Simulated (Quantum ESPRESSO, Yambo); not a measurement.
Planning a run of Yambo 5.3.0 on CdCl2 (1T monolayer). The input:

```
optics
bss
bse
em1s
dipoles
rim_cut
rim_w
RandQpts= 3000000
RandGvec= 100 RL
CUTGeo= "slab z"
RandGvecW= 9 RL
Chimod= "HARTREE"
BSKmod= "SEX"
BSEmod= "resonant"
BSSmod= "d"
BSENGexx= 30 Ry
BSENGBlk= 6 Ry
% BSEQptR
 1 | 1 |
%
% BSEBands
 12 | 20 |
%
% BEnRange
 0 | 12 | eV
%
% BDmRange
 0.1 | 0.1 | eV
%
BEnSteps= 121
% BLongDir
 1 | 0 | 0 |
%
% BndsRnXs
 1 | 60 |
%
NGsBlkXs= 6 Ry
% LongDrXs
 1 | 1 | 0 |
%
% KfnQP_E
 2.889 | 1.0 | 1.0 |
%
WRbsWF
```

```sh
OMP_NUM_THREADS=1 mpirun -n 4 yambo -F bse2.in -J bse2 -C bse2 > bse2.log
```

The stored states that it reads are on a 6×6×1 mesh. The cell holds 3 atoms: 1 Cd and 2 Cl. Its edges and angles: a = 3.905 Å, b = 3.905 Å, c = 15.000 Å, α = 90.0°, β = 90.0°, γ = 120.0°. Vacuum lies along c.

Question: How long will it take on 4 MPI ranks of Arm Neoverse V1, shared host, and how much memory?

It took 1.7 min; on shared hardware allow 52 s to 3.5 min. Peak host memory was 2.3 GiB.

The kernel grows as the square of the matrix size, and full diagonalisation as its cube.

[Paths, hosts, dates, memory and timing lines, banners, echoed tables and standing remarks are left out of the program output.]

[Logs are printed without paths, hosts, clocks, repeated set-up lines and the standing remarks that a program may print on its own settings, such as how far it seeks lower states.]

[Runs of the session that timed out or met a known fault of the program may be left out.]

[Hosts, paths, dates, database ids (printed as entryN), source tags and the programs' standing remarks are cut or masked in the printed files.]

[This study's Quantum ESPRESSO runs used version 7.5.]
